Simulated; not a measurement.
## Amorphous B2O3: valence band and core levels

Wanted: XPS lines and valence band of amorphous B2O3, from a random start taken through short hot and cool dynamics.

Calculated with an electronic-structure code; DFT, PBE, plane-wave PAW, scalar-relativistic; PAW set soft_1.

Most raw output is cut from this account.

### Step 1. Set-up

The cell holds 40 atoms: 16 B and 24 O. Cell: a = 7.937 Å, b = 7.937 Å, c = 7.937 Å, α = 90.0°, β = 90.0°, γ = 90.0°. How the cell was made: glass; density 1.85 g/cm³; hottest run set to 2600 K; random start, relaxed, three short dynamics runs, relaxed.

### Step 2. Relaxation

Random starting positions are first pushed apart, with loose settings.

Contents of input.yaml:

```yaml
crystal:
  lattice:
    - [7.936535026, 0.0, 0.0]
    - [0.0, 7.936535026, 0.0]
    - [0.0, 0.0, 7.936535026]
  atoms:
    - { symbol: B, position: [0.5381643515, 0.3432708698, 0.3690672398] }
    - { symbol: B, position: [0.3744967656, 0.9874449902, 0.6327562726] }
    - { symbol: B, position: [0.6743239305, 0.3299634554, 0.6799176612] }
    - { symbol: B, position: [0.1229723749, 0.051729232, 0.8501913468] }
    - { symbol: B, position: [0.7852109593, 0.048083487, 0.2074392662] }
    - { symbol: B, position: [0.1222823988, 0.1863363187, 0.4972679127] }
    - { symbol: B, position: [0.7594665768, 0.5398572043, 0.1068800786] }
    - { symbol: B, position: [0.8661860785, 0.1396589096, 0.4396577575] }
[... 28 atom lines left out ...]
    - { symbol: O, position: [0.3747756895, 0.0674622452, 0.3258795382] }
    - { symbol: O, position: [0.2561274072, 0.6568970399, 0.0934878328] }
    - { symbol: O, position: [0.7476926948, 0.2133255054, 0.2858076449] }
    - { symbol: O, position: [0.1834717959, 0.7263611843, 0.4804130699] }
kpoints:
  mp_grid: { grid: [1, 1, 1] }
scf:
  occupations: { method: fermi_dirac, width: 0.1 }
  n_extra_bands: 26
hamiltonian:
  xc: pbe
  pseudopotentials: { kind: paw, paw: { folder: soft_1 } }
output:
  forces: true
basis:
  ecutwfc: 320
relax:
  f_tol: 0.2
  max_steps: 25
```

Run with:

```console
> dft run input.yaml --threads 8 --pin off --max-ram 23552MiB --backend cpu --events-out ev --progress --plain --runs-dir out
```

Run time: 28 s. Hardware: 8 threads of Arm Neoverse V2, shared host; peak memory 0.42 GiB.

The program's message: “Error: geometry relaxation did not converge after 25 steps: max|allowed force component| = 1.53e0 eV/Å (threshold 2.0e-1). Raise `relax.max_steps` over both its present limit and 25, loosen `relax.f_t …”

### Step 3. Dynamics at 2600 K

A short run with the thermostat set to 2600 K, starting from rest and too brief to equilibrate, lets the random network rearrange; the cutoff and mesh are cut down, since only a plausible structure is wanted. It starts from the last accepted geometry of the run before, which hadn't met its force target.

Contents of input.yaml:

```yaml
crystal:
  lattice:
    - [7.936535026, 0.0, 0.0]
    - [0.0, 7.936535026, 0.0]
    - [0.0, 0.0, 7.936535026]
  atoms:
    - { symbol: B, position: [0.53523244, 0.44359711, 0.43113714] }
    - { symbol: B, position: [0.28605771, 1.10082195, 0.39587263] }
    - { symbol: B, position: [0.67803216, 0.27702971, 0.62547094] }
    - { symbol: B, position: [0.05007979, 0.04754884, 0.85434449] }
    - { symbol: B, position: [0.76294667, -0.04473111, 0.19842072] }
    - { symbol: B, position: [0.09271162, 0.21332219, 0.38311669] }
    - { symbol: B, position: [0.70956242, 0.4542854, 0.18386374] }
    - { symbol: B, position: [0.90950484, 0.23392954, 0.28221018] }
[... 28 atom lines left out ...]
    - { symbol: O, position: [0.45785069, 0.03247954, 0.40914039] }
    - { symbol: O, position: [0.32374607, 0.68484483, 0.06797059] }
    - { symbol: O, position: [0.80518173, 0.09748713, 0.27633218] }
    - { symbol: O, position: [0.06919052, 0.78826251, 0.63133294] }
kpoints:
  mp_grid: { grid: [1, 1, 1] }
scf:
  occupations: { method: fermi_dirac, width: 0.1 }
  n_extra_bands: 26
hamiltonian:
  xc: pbe
  pseudopotentials: { kind: paw, paw: { folder: soft_1 } }
output:
  forces: true
basis:
  ecutwfc: 320
md:
  timestep: 1.5
  n_steps: 495
  ensemble: nvt_langevin
  temperature: 2600
  seed: 2
```

It took 8 min on 8 threads; peak memory 0.44 GiB.

The trajectory, sampled:

```tsv
time (fs)	T (K)	potential (meV/atom)
0.0	0	0.0
49.5	1101	82.8
99.0	1600	100.0
148.5	2126	131.2
198.0	2160	190.0
247.5	2320	101.6
297.0	3505	-66.4
346.5	2546	-28.8
396.0	3536	-119.6
445.5	3255	-223.8
495.0	3305	-265.2
544.5	3336	-302.3
594.0	3356	-386.6
643.5	3612	-481.2
693.0	2774	-437.2
742.5	2375	-377.5
```

Mean square displacement at the end: B 2.7 Å², O 3.1 Å².

Positions (Å) and forces (eV/Å) at 742.5 fs:

```xyz
40
Lattice="7.937 0.000 0.000 0.000 7.937 0.000 0.000 0.000 7.937" Properties=species:S:1:pos:R:3:forces:R:3 pbc="T T T"
B     3.887    4.270    4.414    2.107    6.898   -2.764
B     3.197    9.131    2.223    6.317    0.550   -4.308
B     5.060    2.261    3.834    3.082   -6.459   -1.085
B     1.933   -0.125    5.950   -1.941    1.783    0.848
B     5.089    1.287    0.779    1.410    0.211   -1.261
B     0.850    1.506    2.960   -2.791   -0.633   -1.265
B     4.151    5.460    1.744   -0.913   -1.294    3.951
B     5.778    4.002    0.340    1.119    2.997    0.671
B     7.985    3.692    6.811   -6.972    0.803   -4.677
B     7.403    2.350    4.629   -2.237   -1.301    0.997
B     2.293    4.582    7.336   -5.429    2.287    2.242
B     7.285    8.122    8.904    7.532   -0.104    5.260
B     4.123    6.200    7.748    1.385   -1.306   -3.161
B     4.810    6.388    5.570   -0.528    0.982   -2.672
B     0.219    5.741    8.019   -9.504    4.757    1.380
B     6.631    6.105    3.634   -0.981   -1.586    1.634
O     7.532    5.264    3.288   -1.954    2.372    0.449
O     4.455    3.117    4.615   -0.309   -2.044    0.498
O     4.946    6.889    6.862   -0.705   -1.448   -0.366
O     6.164    8.248    0.539  -11.026    5.082   -1.832
O     4.261    5.210    5.345   -1.550   -3.266   -1.700
O     2.914    7.255    5.489    2.941   -1.682   -1.690
O     3.766    8.939    0.619   -0.714    1.130    2.861
O    -0.140    6.935    8.628    1.374   -2.571    0.043
O     0.689   10.296    4.030    0.284   -0.071   -0.303
O     1.290    3.733   -0.871    1.321   -5.481   -2.196
O     1.397    5.575    0.021    9.418   -0.826   -0.716
O     6.933    4.811    7.240    3.647   -1.851    3.553
O     3.620    4.960    3.014    1.017   -0.986   -1.155
O     5.450    6.614    4.161    3.411    0.857    0.472
O     7.024    3.185    5.718    3.836   -1.168    0.910
O     7.746    9.076    2.135    0.656   -1.033   -2.154
O    -2.602    5.209    1.001    1.073   -3.523    0.127
O     6.382    1.396    4.086   -2.141    5.815    1.500
O     3.584    6.434    8.918   -2.103    1.533    2.747
O     2.079    0.984    2.728   -0.668   -0.611    0.771
O     4.488    1.579    2.714   -1.024    0.791    0.841
O     3.522    4.703   -0.658    3.487    0.847    1.299
O     5.686    2.732    0.526   -0.635   -0.983   -0.204
O     0.946    8.442    6.371   -1.292    0.534    0.454
```

The pair distribution g(r) has structure finer than the step of the table below, so its rows give means over 0.2 Å, whole bins alone (the curve runs from 0.0347 to 5.52 Å). Peaks (Å: height): O–O 2.53: 2.90, 3.16: 1.15, 3.58: 0.875, 3.92: 1.39, 4.55: 1.59; O–B 1.42: 8.37, 3.58: 1.94; B–B 2.47: 4.14, 2.60: 2.14, 3.37: 0.888, 3.92: 1.74, 5.31: 1.07.

From the last frames. The pair distribution g(r) by r; means over each step:

```tsv
r (Å)	O–O	O–B	B–B
0.8	0	0	0
1.0	0	0.00838	0
1.2	0	2.94	0
1.4	0	7.04	0
1.6	0	1.91	0
1.8	0	0.317	0
2.0	0.128	0.248	0.0723
2.2	1.40	0.0815	0.417
2.4	2.27	0.0776	2.42
2.6	2.09	0.374	1.88
2.8	0.804	0.640	0.874
3.0	0.604	0.855	0.268
3.2	0.857	0.932	0.489
3.4	0.567	1.25	0.713
3.6	0.609	1.60	0.629
3.8	0.838	1.23	0.697
4.0	1.14	0.943	1.46
4.2	1.18	0.855	1.44
4.4	1.21	1.05	1.54
4.6	1.35	1.01	1.29
4.8	1.14	0.880	0.948
5.0	0.795	0.954	0.841
5.2	0.880	1.03	0.689
5.4	0.816	1.14	0.872
```

Beyond half the shortest lattice vector, 4.0 Å, g(r) counts periodic images.

Numbers from this step:

| Quantity | Value |
| --- | --- |
| free energy | -16120.9784 eV |
| Fermi energy | 3.165 eV |
| gap by band count | 2.527 eV |
| symmetry operations | 1 |

### Step 4. Dynamics at 1430 K

A short run with the thermostat set to 1430 K, starting from rest and too brief to equilibrate, lets it settle further; the cutoff and mesh are cut down, since only a plausible structure is wanted.

Contents of input.yaml:

```yaml
crystal:
  lattice:
    - [7.936535026, 0.0, 0.0]
    - [0.0, 7.936535026, 0.0]
    - [0.0, 0.0, 7.936535026]
  atoms:
    - { symbol: B, position: [0.4897577544, 0.5380629035, 0.556192556] }
    - { symbol: B, position: [0.4027622475, 1.1505514293, 0.2801444668] }
    - { symbol: B, position: [0.6375106278, 0.2848494993, 0.4831185845] }
    - { symbol: B, position: [0.2434995079, -0.0156960641, 0.7497012695] }
    - { symbol: B, position: [0.6412102848, 0.1622146632, 0.0981916914] }
    - { symbol: B, position: [0.1070413688, 0.1897980657, 0.3729962005] }
    - { symbol: B, position: [0.5230389668, 0.6879287182, 0.2197075462] }
    - { symbol: B, position: [0.7280273111, 0.5042195918, 0.0428653317] }
[... 28 atom lines left out ...]
    - { symbol: O, position: [0.5655202897, 0.1989690256, 0.3419594253] }
    - { symbol: O, position: [0.4437888176, 0.5925826018, -0.082969451] }
    - { symbol: O, position: [0.7164274968, 0.3442928444, 0.0663255777] }
    - { symbol: O, position: [0.1192263521, 1.0637352334, 0.8027020161] }
kpoints:
  mp_grid: { grid: [1, 1, 1] }
scf:
  occupations: { method: fermi_dirac, width: 0.1 }
  n_extra_bands: 26
hamiltonian:
  xc: pbe
  pseudopotentials: { kind: paw, paw: { folder: soft_1 } }
output:
  forces: true
basis:
  ecutwfc: 320
md:
  timestep: 1.5
  n_steps: 396
  ensemble: nvt_langevin
  temperature: 1430
  seed: 2
```

Run time: 4.4 min. Hardware: 8 threads; peak memory 0.44 GiB; 28 min of CPU time.

Rows from the run:

```tsv
time (fs)	T (K)	potential (meV/atom)
0.0	0	0.0
39.0	1601	-209.9
79.5	1709	-233.6
118.5	1454	-231.4
159.0	1621	-243.2
198.0	1404	-302.0
237.0	1363	-228.8
277.5	1476	-274.2
316.5	1562	-247.6
357.0	1595	-248.8
396.0	1801	-216.2
435.0	1272	-183.0
475.5	1270	-200.8
514.5	1753	-264.2
555.0	1693	-303.1
594.0	1361	-257.1
```

Mean square displacement at the end: B 0.91 Å², O 1.3 Å².

Positions (Å) and forces (eV/Å) at 594.0 fs:

```xyz
40
Lattice="7.937 0.000 0.000 0.000 7.937 0.000 0.000 0.000 7.937" Properties=species:S:1:pos:R:3:forces:R:3 pbc="T T T"
B     4.240    5.443    3.913   -0.794    1.249    2.576
B     2.939    9.624    2.201   -0.013   -1.441   -0.712
B     4.546    2.869    3.716   -1.022   -3.482   -1.779
B     1.716    1.116    6.170    4.006   -2.683   -2.891
B     4.926    1.828    0.414   -2.026   -2.046    2.689
B     0.440    0.874    2.634   -0.710    4.483    0.541
B     5.113    5.609    1.732   -1.485    1.249    0.707
B     6.180    4.129    0.322    2.596   -3.626   -1.547
B     7.793    3.611    6.428   -0.363   -0.106   -2.847
B     6.923    2.525    4.327    2.894   -4.570    0.800
B     1.693    4.975    6.633    1.823    3.186    1.506
B     6.646    8.221    8.634    2.819   -1.706    1.380
B     3.528    5.943    7.610    0.290    1.397    0.710
B     3.656    7.487    5.752   -1.289   -1.648   -1.684
B     0.118    6.905    7.306    2.118   -1.844   -4.345
B     6.356    7.708    5.462   -1.466    0.105   -1.682
O     7.471    7.038    5.771   -2.009    1.681    0.427
O     4.276    4.052    4.002   -1.907    7.257    1.377
O     3.555    7.268    7.124    1.917   -1.709   -1.515
O     5.457    8.484    0.284   -1.943    1.911   -1.061
O     3.576    6.147    4.936    0.712    0.869    0.272
O     2.651    8.458    5.409   -1.056    1.303   -0.191
O     3.782    9.808    1.134   -1.354    0.380   -1.671
O    -0.887    6.962    8.111    0.365    0.689    1.985
O    -0.005    9.406    3.946    0.559    0.100   -1.695
O     1.031    4.133   -2.102   -0.635   -0.277    0.610
O     1.424    6.437   -0.761   -4.166   -2.192   -0.180
O     7.296    4.335    7.439   -0.556    0.765    1.207
O     4.854    6.185    2.946    0.799   -0.768    0.764
O     5.210    8.222    4.943    2.898   -2.349    3.353
O     6.982    2.809    5.651    0.300    1.328    0.652
O     7.467    8.841    1.584   -1.125   -0.732    0.663
O    -1.772    4.862    1.415    0.328   -0.113    1.542
O     5.818    2.513    3.664    0.420   -0.724   -2.167
O     4.184    5.940    8.793   -0.711   -0.838   -0.851
O     1.716    1.016    2.181    0.907   -0.334    0.052
O     3.504    2.060    3.323    0.273    0.321    2.500
O     2.920    4.742   -0.725    0.210    0.146   -0.604
O     5.702    2.832    0.154    0.720    3.391   -0.954
O     1.024    9.424    7.077   -2.324    1.376    2.059
```

From the last frames. Table of pair distribution g(r) by r; read off at these points:

```tsv
r (Å)	O–O	O–B	B–B
0.03	0	0	0
0.24	0	0	0
0.38	0	0	0
0.59	0	0	0
0.80	0	0	0
1.01	0	0	0
1.15	0	0	0
1.35	0	18.0	0
1.56	0	0.305	0
1.77	0	0.238	0
1.91	0	0.153	0
2.12	0	0	0
2.33	3.90	0	1.65
2.40	4.20	0	2.34
2.47	1.51	0.215	2.39
2.67	1.18	0.522	2.50
2.88	0.778	0.516	0.539
2.95	0.885	0.835	0.0642
3.09	0.937	1.02	0.410
3.23	0.715	1.25	0.322
3.30	1.03	1.17	0.566
3.44	0.652	1.66	1.09
3.65	0.823	1.32	0.884
3.78	0.434	1.22	0.976
3.99	0.951	1.02	1.93
4.20	0.958	0.856	1.01
4.41	1.13	0.652	1.47
4.48	1.67	0.892	1.62
4.55	1.19	0.928	1.81
4.62	1.82	0.892	1.26
4.76	1.10	0.997	1.33
4.97	0.928	0.998	0.590
5.17	0.678	1.19	0.543
5.31	0.678	1.08	0.753
5.52	1.12	0.948	0.863
```

Beyond half the shortest lattice vector, 4.0 Å, g(r) counts periodic images.

Numbers from this step:

```yaml
free_energy: -16131.2616 eV
fermi_energy: 2.831 eV
gap_by_band_count: 4.028 eV
```

### Step 5. Dynamics at 300 K

A short run with the thermostat set to 300 K, starting from rest and too brief to equilibrate, lets it settle further; the cutoff and mesh are cut down, since only a plausible structure is wanted.

Contents of input.yaml:

```yaml
crystal:
  lattice:
    - [7.936535026, 0.0, 0.0]
    - [0.0, 7.936535026, 0.0]
    - [0.0, 0.0, 7.936535026]
  atoms:
    - { symbol: B, position: [0.5342151825, 0.685801846, 0.4930173346] }
    - { symbol: B, position: [0.3703435245, 1.2125844465, 0.2772767882] }
    - { symbol: B, position: [0.572761001, 0.3614454486, 0.4682700962] }
    - { symbol: B, position: [0.2162417048, 0.1406165432, 0.7774675048] }
    - { symbol: B, position: [0.6206190703, 0.2303312937, 0.0521647001] }
    - { symbol: B, position: [0.0554549943, 0.1101835719, 0.3318960665] }
    - { symbol: B, position: [0.6442654374, 0.7067141855, 0.2182866977] }
    - { symbol: B, position: [0.7786797116, 0.5202125957, 0.040622282] }
[... 28 atom lines left out ...]
    - { symbol: O, position: [0.4415355258, 0.2595130949, 0.4187244429] }
    - { symbol: O, position: [0.3679764732, 0.5974823321, -0.0914040839] }
    - { symbol: O, position: [0.7183942909, 0.3568246361, 0.0194427281] }
    - { symbol: O, position: [0.1290439219, 1.1874033215, 0.8917184234] }
kpoints:
  mp_grid: { grid: [1, 1, 1] }
scf:
  occupations: { method: fermi_dirac, width: 0.1 }
  n_extra_bands: 26
hamiltonian:
  xc: pbe
  pseudopotentials: { kind: paw, paw: { folder: soft_1 } }
output:
  forces: true
basis:
  ecutwfc: 320
md:
  timestep: 1.5
  n_steps: 264
  ensemble: nvt_langevin
  temperature: 300
  seed: 2
```

Elapsed: 2.6 min, on 8 threads; peak memory 0.44 GiB.

The trajectory, sampled:

```tsv
time (fs)	T (K)	potential (meV/atom)
0.0	0	0.0
27.0	536	-90.7
52.5	592	-118.7
79.5	661	-149.0
105.0	503	-138.9
132.0	448	-153.0
159.0	510	-173.1
184.5	379	-176.5
211.5	424	-189.1
237.0	411	-204.2
264.0	393	-207.0
291.0	341	-203.7
316.5	337	-199.5
343.5	362	-205.7
369.0	307	-204.1
396.0	376	-213.1
```

Mean square displacement at the end: B 0.34 Å², O 0.52 Å².

Positions (Å) and forces (eV/Å) at 396.0 fs:

```xyz
40
Lattice="7.937 0.000 0.000 0.000 7.937 0.000 0.000 0.000 7.937" Properties=species:S:1:pos:R:3:forces:R:3 pbc="T T T"
B     4.174    5.779    3.884   -0.651    0.243   -0.663
B     2.613   10.048    1.844   -0.798    1.259    2.222
B     4.164    3.344    3.685   -0.024   -0.131    0.262
B     1.557    1.418    5.953    0.626   -0.773   -0.292
B     4.598    1.761    0.508    1.251    0.125   -0.181
B     0.076    2.019    2.490    1.228   -1.382   -1.243
B     5.197    5.408    1.770   -0.443    1.178    0.890
B     6.304    3.774    0.411    0.780    0.012    0.999
B     7.736    3.384    6.457    2.646    0.686    0.342
B     6.606    2.697    4.424   -0.208    1.202    0.520
B     1.492    5.149    6.693    1.173   -0.799    0.661
B     6.670    8.434    8.894   -0.477   -0.444   -0.853
B     3.800    5.492    7.649   -0.976   -1.115    0.290
B     3.490    7.770    5.143    0.385    0.771   -1.383
B    -0.214    6.859    7.249    0.717    0.700    0.272
B     5.411    7.047    6.339    0.564    0.642   -0.787
O     6.808    6.996    6.211   -0.782   -0.150    0.997
O     3.806    4.558    4.288   -0.129   -1.181    0.212
O     4.666    5.955    6.693    0.331    0.235    0.285
O     5.387    8.552    0.408   -0.017   -0.347   -0.029
O     3.327    6.860    4.142    0.025    0.380    1.475
O     2.434    8.684    5.328    0.400   -0.258   -0.384
O     3.260    9.565    0.782    1.450   -0.323   -0.900
O    -0.441    7.389    8.532   -0.059    0.149   -0.675
O    -0.165   10.352    3.741    0.594    0.787    1.579
O     0.823    4.292   -2.032   -1.131   -0.875   -0.306
O     1.103    6.418   -0.908   -1.600    0.881    0.177
O     7.553    3.732    7.811   -1.244   -0.641   -0.473
O     5.242    5.921    3.059    0.383    0.418   -0.477
O     4.697    8.103    5.720    0.073   -1.055    0.435
O     6.614    3.093    5.729   -0.345   -0.445   -0.841
O     6.958    9.367    1.874   -0.529   -0.093   -0.082
O    -1.632    4.781    1.360   -0.351   -0.278   -0.193
O     5.401    2.764    3.816   -1.455   -0.280   -1.148
O     4.040    5.621    8.989    0.621    0.079    0.403
O     1.270    1.942    1.795   -1.177    0.166    0.643
O     3.132    2.761    2.989    0.323   -0.626   -0.969
O     2.689    4.748   -0.609   -0.022    0.600   -0.997
O     5.165    2.995    0.320   -0.184    0.089   -0.302
O     0.640    9.842    6.600   -0.969    0.591    0.513
```

From the last frames. The pair distribution g(r) by r; read off at these points:

```tsv
r (Å)	O–O	O–B	B–B
0.03	0	0	0
0.17	0	0	0
0.31	0	0	0
0.45	0	0	0
0.66	0	0	0
0.80	0	0	0
0.94	0	0	0
1.08	0	0	0
1.22	0	1.01	0
1.35	0	23.3	0
1.49	0	0.167	0
1.63	0	0	0
1.84	0	0	0
1.98	0	0	0
2.12	0	0	0
2.26	2.10	0	0
2.40	6.76	0	3.90
2.53	0.580	0.145	2.79
2.67	0	0.183	2.19
2.88	0.269	1.01	0
3.02	0.899	1.37	0.981
3.16	0.896	1.14	0.336
3.30	1.05	1.35	0.257
3.44	1.05	1.28	0.568
3.58	0.603	2.01	1.27
3.72	0.594	2.11	0.486
3.92	0.953	0.993	1.78
4.06	1.16	0.486	0.881
4.20	1.06	1.01	1.74
4.34	1.72	0.693	1.40
4.48	1.09	0.818	1.73
4.62	0.828	1.05	0.918
4.76	1.11	0.989	1.41
4.90	0.622	0.646	1.00
5.10	0.544	0.873	0.687
5.24	0.968	0.644	0.977
5.38	0.429	1.00	0.444
5.52	1.29	1.25	0.422
```

Beyond half the shortest lattice vector, 4.0 Å, g(r) counts periodic images.

This step gave:

- free energy: -16139.7846 eV
- Fermi energy: 3.153 eV
- gap by band count: 4.868 eV

### Step 6. Relaxing the atoms

The quenched cell is relaxed to a local minimum.

Contents of input.yaml:

```yaml
crystal:
  lattice:
    - [7.936535026, 0.0, 0.0]
    - [0.0, 7.936535026, 0.0]
    - [0.0, 0.0, 7.936535026]
  atoms:
    - { symbol: B, position: [0.5259023703, 0.7281755541, 0.4894145615] }
    - { symbol: B, position: [0.3291921153, 1.2660196113, 0.2323286845] }
    - { symbol: B, position: [0.5246361926, 0.421359884, 0.4643044921] }
    - { symbol: B, position: [0.1962296057, 0.1787148042, 0.7500777594] }
    - { symbol: B, position: [0.5793754501, 0.2218834773, 0.0639691851] }
    - { symbol: B, position: [0.0095794579, 0.254400833, 0.3137930044] }
    - { symbol: B, position: [0.6547567752, 0.6813453103, 0.223069596] }
    - { symbol: B, position: [0.7943531869, 0.4755147327, 0.0517531601] }
[... 28 atom lines left out ...]
    - { symbol: O, position: [0.3945709204, 0.3478475807, 0.3766248813] }
    - { symbol: O, position: [0.3388352099, 0.5982126355, -0.0767684007] }
    - { symbol: O, position: [0.6507541298, 0.37742565, 0.0403589939] }
    - { symbol: O, position: [0.0805974144, 1.2400618146, 0.8315749411] }
kpoints:
  mp_grid: { grid: [2, 2, 2] }
scf:
  occupations: { method: fermi_dirac, width: 0.03 }
  n_extra_bands: 28
hamiltonian:
  xc: pbe
  pseudopotentials: { kind: paw, paw: { folder: soft_1 } }
output:
  forces: true
relax:
  f_tol: 0.05
  max_steps: 60
```

The job ended after 54 s (8 threads; peak memory 2.4 GiB; 6.8 min of CPU time).

Step by step:

```tsv
step	energy less that of the first step (eV)	largest force component (eV/Å)
1	0.0000	2.6056
2	-0.8722	1.6012
3	-1.3692	0.4848
4	-1.5607	0.2741
5	-1.5956	0.3482
6	-1.6107	0.3147
7	-1.6239	0.1604
8	-1.6401	0.3205
9	-1.6680	0.1871
10	-1.6637	0.2921
11	-1.6789	0.1327
12	-1.6907	0.0690
13	-1.6926	0.1038
14	-1.6938	0.0631
15	-1.6956	0.0375
```

Relaxation step 10 was tried and not accepted.

The atoms that moved most (Å):

```tsv
atom	dx	dy	dz	length
O18	-0.368	0.127	-0.614	0.727
O38	0.164	0.035	-0.669	0.690
O29	-0.384	0.405	-0.371	0.671
O22	0.487	0.171	0.370	0.635
O28	-0.237	-0.490	0.204	0.581
B1	-0.322	0.197	-0.339	0.507
O34	-0.021	0.496	-0.059	0.500
O30	0.363	-0.150	-0.302	0.495
```

This step gave:

```
free energy       : -16145.4282 eV
Fermi energy      : 3.179 eV
gap by band count : 5.567 eV
```

The relaxation ends 42 meV an atom lower, with a largest force component of 0.037 eV/Å.

(Part 1 of 3 ends here.)

[Logs are printed without paths, hosts, clocks, repeated set-up lines and the standing remarks that a program may print on its own settings, such as how far it seeks lower states.]

[Hosts, paths, dates, database ids (printed as entryN), source tags and the programs' standing remarks are cut or masked in the printed files.]

[Maps of the electrostatic potential energy from the program leave out the sawtooth potential of an applied field or a dipole correction, so their vacuum need not be flat; work functions include it.]
